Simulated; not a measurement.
**MgI2 (1T monolayer): band gap by G0W0 on PBEsol**

Wanted: the fundamental gap of MgI2 (1T monolayer) with a many-body correction, and what it costs.

Program: an electronic-structure code. Level of theory: PBEsol, then G0W0 on it, plane waves, PAW. Results are calculated unless marked as measured.

### 1. Starting point

The cell holds 3 atoms: 1 Mg and 2 I. Its edges and angles: a = 4.210 Å, b = 4.210 Å, c = 33.900 Å, α = 90.0°, β = 90.0°, γ = 120.0°. It derives from I2Mg1. Vacuum lies along c.

The start is a generated structure, not a measured one. Spin-orbit coupling is left out unless a step names it. The default PAW set here is soft_2. Its files were made with PBE. The Coulomb interaction is cut off across the vacuum.

### 2. Relaxation

Gaps follow bond lengths, so the structure is brought to rest first.

This step: DFT, PBEsol-D3(BJ), plane waves, PAW.

input.yaml reads:

```yaml
crystal:
  lattice:
    - [4.21, 0.0, 0.0]
    - [-2.105, 3.6459669499, 0.0]
    - [0.0, 0.0, 33.9]
  atoms:
    - { symbol: Mg, position: [0.0, 0.0, 0.5] }
    - { symbol: I, position: [0.3333333333, 0.6666666667, 0.5492625369] }
    - { symbol: I, position: [0.6666666667, 0.3333333333, 0.4507374631] }
  periodic: [true, true, false]
kpoints:
  mp_grid: { grid: [6, 6, 1] }
hamiltonian:
  xc: pbesol
  dispersion: d3bj
scf:
  occupations: { method: fermi_dirac, width: 0.02 }
relax:
  f_tol: 0.01
  max_steps: 100
  cell: {}
```

Started as:

```sh
$ dft run input.yaml --threads 8 --pin off --max-ram 17510MiB --backend cpu --events-out ev --progress --plain --runs-dir out
```

Numbers of over 12 decimals in the logs are rounded to 6 here.

Log:

```text
Engine: dft, aarch64-unknown-linux-gnu
Pseudopotentials: kind: paw
Pseudopotential: Mg, paw, valence charge 10, recommended cutoff 420 eV (normal), Mg.paw
Pseudopotential: I, paw, valence charge 17, recommended cutoff 420 eV (normal), I.paw
Functional definition: PBEsol
  exchange = pbesol_x
  correlation = pbesol_c
Crystal: 3 atoms, lattice volume = 520.349 Å³
Basis set: ecut = 420 eV, 10079 PW (Γ), exchange–correlation on 60×60×480 points (8 copies of the dense FFT grid, shifted against one another)
Bands: 27, of which v1, the nominal top of the filled ones, is band 22 counted from 1 (21 counted from 0)
Symmetry: 12 space group operations
Space group: P-3m1 (ITA 164), of the structure as read, at distance tolerance 8.0e-5 Å
k-points: 7 of 36
Non-local potential: Mg, projectors of the file, l = 0: 3, l = 1: 2, l = 2: 1
Non-local potential: I, projectors of the file, l = 0: 2, l = 1: 2, l = 2: 2, l = 3: 2
PAW form: soft (Blöchl's): semilocal exchange-correlation on the pseudo side does not see the compensation charge
PAW frozen core: Mg, regenerated for the run's functional, and the local potential with it (the file was generated under x = pbe(κ = 0.804, μ = 0.219515), c = pbe(β = 0.066725))
PAW frozen core: I, regenerated for the run's functional, and the local potential with it (the file was generated under x = pbe(κ = 0.804, μ = 0.219515), c = pbe(β = 0.066725))
PAW one-centre angular grid: Mg, 110 points (default); XC on 64 Gauss nodes
PAW one-centre angular grid: I, 590 points (default); XC on 64 Gauss nodes
Initial density: superposition of atomic densities (neutral atoms: chi_scale 0, normalization atom), corrected by the library's trained network
Initial wavefunctions: pseudopotential atomic-orbital guess
Functional: x = pbesol(κ = 0.804, μ = 0.123457), c = pbesol(β = 0.046)
SCF iter   1: F=—  HF=-16780.349120 eV  |F-HF|=—  |Δ(HF+E_count)|=         —  Δρ=1.03e-3  dr2=8.36e-3  ethr=1.77e-3  ⟨swp⟩=22.6  Hψ=1687  notcnv=0
preconditioner: auto → Resta (q_TF=auto, 1.808 Å⁻¹)  ε∞=1.4  [insulator: Δε(μ)=3.603 eV  Ē_g=9.920 eV  σ=0.020 eV  W_gap=1.00  n_scr=48 (ndim 8)  ℏωp=6.5 eV  f_vac=0.783  D(μ)=0.00/eV (n_scr^D=0)  ε∞_Penn≈1.4  vacuum switching on, ρ_ref=7.1e-3 e/Å³]
SCF iter   2: F=—  HF=-16780.345990 eV  |F-HF|=—  |Δ(HF+E_count)|=   3.13e-3  Δρ=4.70e-4  dr2=1.11e-3  ethr=1.90e-5  ⟨swp⟩=5.3  Hψ=574  notcnv=0  defer=7
SCF iter   3: F=—  HF=-16780.346136 eV  |F-HF|=—  |Δ(HF+E_count)|=   1.46e-4  Δρ=2.18e-4  dr2=2.62e-4  ethr=2.51e-6  ⟨swp⟩=3.4  Hψ=403  notcnv=0  defer=7
SCF iter   4: F=—  HF=-16780.346261 eV  |F-HF|=—  |Δ(HF+E_count)|=   1.25e-4  Δρ=5.52e-5  dr2=1.57e-5  ethr=5.96e-7  ⟨swp⟩=3.7  Hψ=298  notcnv=0  defer=7
SCF iter   5: F=—  HF=-16780.346174 eV  |F-HF|=—  |Δ(HF+E_count)|=   8.64e-5  Δρ=6.88e-6  dr2=2.75e-7  ethr=3.58e-8  ⟨swp⟩=2.9  Hψ=291  notcnv=0  defer=7
SCF iter   6: F=-16780.346176 eV  HF=-16780.346175 eV  |F-HF|=2.56e-7  |Δ(HF+E_count)|=   9.75e-7  Δρ=1.87e-6  dr2=1.47e-8  ethr=2.27e-10  ⟨swp⟩=7.3  Hψ=828  notcnv=0
SCF 1 converged in 6 iterations: F = -16780.346176 eV  dr2 = 1.47e-8
  greatest PAW one-centre occupation: 1.000 electrons in one spin orbital (limit 2), on the Mg atom at site 0 (counted from 0), in its partial waves of l = 0
relax step   1: F+E_penalty+E_count = -16780.34617562 eV  Δ(F+E_penalty+E_count) = +0.000e0 eV  max|allowed force component| = 1.891e-1 eV/Å  Δτ_max = 0.0000 Å  P = -1.491 N/m  Ω = 520.349 Å³  fix = [c, alpha, beta]  reactions: c -0.000 N/m  (6 SCF iters, dr2 threshold 1.00e-7 eV, accepted)
[...]
relax step   2: F+E_penalty+E_count = -16780.37711126 eV  Δ(F+E_penalty+E_count) = -3.094e-2 eV  max|allowed force component| = 5.980e-2 eV/Å  Δτ_max = 0.0333 Å  P = -0.698 N/m  Ω = 507.521 Å³  energy of the carried Pulay correction = +2.833e-4 eV  fix = [c, alpha, beta]  reactions: c -0.000 N/m  (5 SCF iters, dr2 threshold 3.00e-7 eV, accepted)
[...]
relax step   3: F+E_penalty+E_count = -16780.39375092 eV  Δ(F+E_penalty+E_count) = -1.664e-2 eV  max|allowed force component| = 2.993e-2 eV/Å  Δτ_max = 0.0355 Å  P = +0.020 N/m  Ω = 487.586 Å³  energy of the carried Pulay correction = +7.378e-4 eV  fix = [c, alpha, beta]  reactions: c +0.000 N/m  (5 SCF iters, dr2 threshold 3.00e-7 eV, accepted)
[...]
relax step   4: F+E_penalty+E_count = -16780.39395603 eV  Δ(F+E_penalty+E_count) = -2.051e-4 eV  max|allowed force component| = 1.589e-3 eV/Å  Δτ_max = 0.0071 Å  P = +0.001 N/m  Ω = 486.852 Å³  energy of the carried Pulay correction = +7.549e-4 eV  fix = [c, alpha, beta]  reactions: c +0.000 N/m  (5 SCF iters, dr2 threshold 5.60e-8 eV, accepted)
[...]
relax step   5: F+E_penalty+E_count = -16780.39315088 eV  Δ(F+E_penalty+E_count) = +8.052e-4 eV  max|allowed force component| = 1.573e-3 eV/Å  Δτ_max = 0.0000 Å  P = +0.001 N/m  Ω = 486.852 Å³  fix = [c, alpha, beta]  reactions: c +0.000 N/m  stress off target by 7.55e-4 N/m on what of the cell is left free  SCF on the basis re-selected at this cell (its energy is not comparable with the rows above)  (5 SCF iters)
basis re-selected at this cell: Δ(F+E_penalty+E_count) = +8.052e-4 eV, ΔP = +0.000 N/m vs the last step (what re-selecting the basis moved, of the pressure what is left beyond the Pulay correction that the steps carried, after the strain that the cell walked since its last selection, with what the two solves' SCF thresholds leave and, on support functions, any second-order correction that the steps lacked; it is no m [...]
SCF converged after 5 iterations
Free energy (F): -16780.393151 eV
Harris-Foulkes:  -16780.393151 eV  (|F-HF|=1.38e-10)
Internal energy: -16780.393151 eV  (E = F + TS)
E sigma→0 (E₀):  -16780.393151 eV
Fermi energy:    -4.483926 eV
--- Per-component energies (eV) ---
  E_band       = -1613.770902
  E_kinetic    = 455.321701
  E_local      = -86901.410748  (includes V_loc(G=0)·N_el)
  E_nonlocal   = -80.942665
  E_hartree    = 43035.388914
  E_xc         = -283.207060
  E_vxc        = -294.306596  (∫ρ·V_xc dr)
  E_paw        = -9755.662758  (= ΣΔE_a)
  E_vpaw       = -863.210369  (= ΣTr[D̂ρ^β])
  E_aug_tail   = 0.000012  (compensation charges beyond the density's cutoff)
  E_ewald      = 36749.834516
  E_disp       = -0.598210  (pairwise vdW)
  E_core_change = 0.883146  (= ΣΔE_core)
  E_smearing   = -0.000000  (= −TS)
  E_closure    = 0.000000  (closes the sum)
  Σ components = -16780.393151   (vs F -16780.393151, Δ=0.00e0)
--- Forces (eV/Å), atoms counted from 1 ---
  atom   1  Mg    -0.00000000     0.00000000     0.00000000
  atom   2  I      0.00000000     0.00000000    -0.00157265
  atom   3  I      0.00000000    -0.00000000     0.00157265
  max |Σ_I F_I| component: 3.47e-18 eV/Å
--- 2D stress c σ (N/m, compression-positive) ---
        0.000755       0.000000       0.000000
        0.000000       0.000755      -0.000000
        0.000000      -0.000000       0.000000
  P = ½ c Tr σ = 0.0008 N/m
--- Relaxed structure (4 steps of the walk, 4 accepted, 1 SCFs on fresh bases) ---
  F+E_penalty+E_count = -16780.39315088 eV   max|allowed force component| = 1.573e-3 eV/Å   (the final SCF, on the basis selected at the relaxed cell)
  cell:  # Å, volume = 486.8518 Å³
    - [4.072239, 0, 0]
    - [-2.036119, 3.526662, 0]
    - [0, 0, 33.9]
  atoms:
    - { symbol: Mg, position: [0, 0, 0.5] }
    - { symbol: I, position: [0.333333, 0.666667, 0.549538] }
    - { symbol: I, position: [0.666667, 0.333333, 0.450462] }
```

The job ended after 4.5 s (8 threads of Arm Neoverse V1, shared host; peak memory 0.87 GiB; 30 s of CPU time).

Relaxation path:

```
step  energy less that of the first step (eV)  largest force component (eV/Å)  volume (Å³)
   1                                   0.0000                          0.1891       520.35
   2                                  -0.0309                          0.0598       507.52
   3                                  -0.0476                          0.0299       487.59
   4                                  -0.0478                          0.0016       486.85
  5*                                  -0.0470                          0.0016       486.85
```

Relaxation steps marked * repeat the geometry before them on a plane-wave basis chosen anew for their cell, so energy and pressure can jump there.

The run keeps the 12 symmetry operations that it works with, so distortions that break them were not tested.

```
cell as run  before  after  change
      a (Å)   4.210  4.072  -3.3 %
      b (Å)   4.210  4.072  -3.3 %
```

The relaxed structure:

```xyz
3
Lattice="4.0722 0.0000 0.0000 -2.0361 3.5267 0.0000 0.0000 0.0000 33.9000" Properties=species:S:1:pos:R:3
Mg    0.0000    0.0000   16.9500
I     0.0000    2.3511   18.6293
I     2.0361    1.1756   15.2707
```

### 3. The PBEsol band structure

The cheap functional maps the bands first; the places of the edges decide which points the dearer methods must see.

This step: DFT, PBEsol, plane waves, PAW.

The cell differs from the one that the last finished run ended in (c 33.900 → 29.900 Å).

input.yaml reads:

```yaml
crystal:
  lattice:
    - [4.0722385127, 0.0, 0.0]
    - [-2.0361192563, 3.5266620022, 0.0]
    - [0.0, 0.0, 29.9]
  atoms:
    - { symbol: Mg, position: [0.0, 0.0, 0.5] }
    - { symbol: I, position: [0.3333333333, 0.6666666667, 0.5561655048] }
    - { symbol: I, position: [0.6666666667, 0.3333333333, 0.4438344952] }
  periodic: [true, true, false]
kpoints:
  mp_grid: { grid: [6, 6, 1] }
  band_path:
    path:
      - [0, 0, 0]
      - [0.5, 0, 0]
      - [0.3333333333333, 0.3333333333333, 0]
      - [0, 0, 0]
    npoints: 10
hamiltonian:
  xc: pbesol
scf:
  occupations: { method: fermi_dirac, width: 0.02 }
  n_extra_bands: 5
output:
  eigenvalues: true
  forces: true
  stress: true
  write_density: true
  write_potential: true
  elf: true
  volumetric_format: npy
```

Log:

```text
[...]
Crystal: 3 atoms, lattice volume = 429.406 Å³
Basis set: ecut = 420 eV, 8355 PW (Γ), exchange–correlation on 60×60×400 points (8 copies of the dense FFT grid, shifted against one another)
Bands: 27, of which v1, the nominal top of the filled ones, is band 22 counted from 1 (21 counted from 0)
Symmetry: 12 space group operations
[...]
k-points: 7 of 36
[...]
SCF iter   1: F=—  HF=-16779.797990 eV  |F-HF|=—  |Δ(HF+E_count)|=         —  Δρ=1.15e-3  dr2=8.35e-3  ethr=1.77e-3  ⟨swp⟩=20.9  Hψ=1611  notcnv=0
[...]
SCF iter   7: F=-16779.794939 eV  HF=-16779.794939 eV  |F-HF|=4.77e-9  |Δ(HF+E_count)|=   3.07e-7  Δρ=2.78e-7  dr2=3.17e-10  ethr=3.64e-11  ⟨swp⟩=13.1  Hψ=1311  notcnv=0
SCF 1 converged in 7 iterations: F = -16779.794939 eV  dr2 = 3.17e-10
[...]
NSCF: frozen V_eff on 31 k-points
SCF converged after 7 iterations
an eigenvalue changed by more than its tolerance at an iteration that met the thresholds in force, so the SCF went on 1 time: the last check found none over its tolerance
Free energy (F): -16779.794939 eV
[...]
Internal energy: -16779.794939 eV  (E = F + TS)
E sigma→0 (E₀):  -16779.794939 eV
Fermi energy:    -4.483907 eV
[...]
--- Forces (eV/Å), atoms counted from 1 ---
  atom   1  Mg     0.00000000     0.00000000     0.00000000
  atom   2  I      0.00000000    -0.00000000     0.04694466
  atom   3  I      0.00000000     0.00000000    -0.04694466
  max |Σ_I F_I| component: 6.94e-18 eV/Å
--- 2D stress c σ (N/m, compression-positive) ---
        0.664443      -0.000000       0.000000
       -0.000000       0.664443       0.000000
        0.000000       0.000000       0.000000
  P = ½ c Tr σ = 0.6644 N/m
--- Band table (eV; the first three rows and the last of 7) ---
  k-point 0: bands = [... 18 lower, -6.5577, -6.5577, -6.2730, -6.2730, -2.1477, -1.4110 (-1.4110°), -0.3223 (-0.3314°), -0.2633, ... 1 higher]
  k-point 1: bands = [... 18 lower, -7.1697, -6.9865, -6.8731, -6.3835, -1.4629 (-1.4629°), -0.8410 (-0.8410°), -0.2232 (-0.2253°), -0.0792, ... 1 higher]
  k-point 2: bands = [... 18 lower, -8.0089, -7.3311, -7.0172, -6.6688, -2.2110, -0.9245, -0.4360 (-0.4360°), 0.5134, ... 1 higher]
  k-point 6: bands = [... 18 lower, -8.9477, -8.4506, -7.2155, -7.2155, -1.8819, 0.0021, 0.0021, 1.7319, ... 1 higher]
  ° read free of the cell's end (the report's vacuum.weakly_bound_levels)
```

Run time: 2.6 s. Hardware: 8 threads; peak memory 0.83 GiB.

Reading the cycles: dr2 is the Hartree energy of the density residual (eV), the measure of convergence; HF is the Harris–Foulkes estimate of the energy, which meets the free energy F at convergence.

Numbers from this step:

| Item | Value |
| --- | --- |
| filled bands | 22 |
| gap | 3.586 eV |
| valence top at | Γ |
| conduction bottom at | M |
| least direct gap | 4.123 eV |
| cell height | 29.9 Å |
| thickness between outer atoms | 3.359 Å |
| ionisation potential (top face) | 6.273 eV |
| electron affinity (top face) | 2.687 eV |

The gap is indirect, with the least direct gap 0.54 eV higher.

Electronic bands along the path, in eV, zero at the top of the highest nominally filled band:

```
  point  band 19  band 20  band 21  band 22  band 23  band 24  band 25  band 26
      Γ    -0.28    -0.28     0.00     0.00     4.13     4.86     5.95     6.01
halfway    -1.47    -0.85    -0.72    -0.25     4.55     5.45     5.99     6.67
      M    -1.58    -1.25    -0.88    -0.54     3.59     5.33     5.40     6.41
halfway    -1.99    -1.67    -0.97    -0.81     4.17     6.07     6.11     6.67
      K    -2.67    -2.18    -0.94    -0.94     4.39     6.28     6.28     8.00
halfway    -1.84    -0.91    -0.86    -0.54     4.89     5.89     6.09     6.74
      Γ    -0.28    -0.28     0.00     0.00     4.13     4.86     5.95     6.01
```

Electrostatic potential energy in the ca plane at fractional y = 0.000, with atoms of Mg within 0.2 Å of it. With pseudopotentials it is smooth inside the atoms' cores, unlike the true potential.

Ten even steps from '0' (-19 eV) to '9' (0 eV), each cell a mean:
```
99999999999999999999873000036899999999999999
99999999999999999999875100157899999999999999
99999999999999999998877544577889999999999999
99999999999999999987777777777778999999999999
99999999999999999876567888876567899999999999
99999999999999999875457888876457899999999999
99999999999999999976667888876667899999999999
99999999999999999988777666677788999999999999
99999999999999999999876311367889999999999999
99999999999999999999874000047899999999999999
99999999999999999999862000026899999999999999
```
Columns run along c (16.0 Å, from fractional 0.20 to 0.74 of the cell; values clipped at the 3rd and 97th percentile), rows up along a (4.1 Å). Atoms in or near the plane, at fractional coordinates: Mg at (0.50, 0.00).

ELF in the ca plane at fractional y = 0.000, with atoms of Mg within 0.2 Å of it. It is the smooth field of the valence electrons, not physical close to the nuclei.

Ten even steps from '0' (0.00) to '9' (0.75), each cell a mean:
```
00000000000000000000110444401100000000000000
00000000000000000112331133113321100000000000
00000000000000002456776200267775421000000000
00000000000000125789998522589998752100000000
00000000000000147999999522599999974100000000
00000000000000247999999522599999974200000000
00000000000000136899999522589999863100000000
00000000000000013578897411479887531000000000
00000000000000001234553111135543210000000000
00000000000000000001220255202210000000000000
00000000000000000000000433400000000000000000
```
Columns run along c (16.0 Å, from fractional 0.20 to 0.74 of the cell), rows up along a (4.1 Å). Atoms in or near the plane, at fractional coordinates: Mg at (0.50, 0.00).

(Part 1 of 2 ends here.)

[Paths, hosts, dates, memory and timing lines, banners, echoed tables and standing remarks are left out of the program output.]

[Logs are printed without paths, hosts, clocks, repeated set-up lines and the standing remarks that a program may print on its own settings, such as how far it seeks lower states.]

[Runs of the session that timed out or met a known fault of the program may be left out.]

[Cells called generated may have been cut or substituted from an entry of the Crystallography Open Database or the Materials Project.]

[Hosts, paths, dates, database ids (printed as entryN), source tags and the programs' standing remarks are cut or masked in the printed files.]
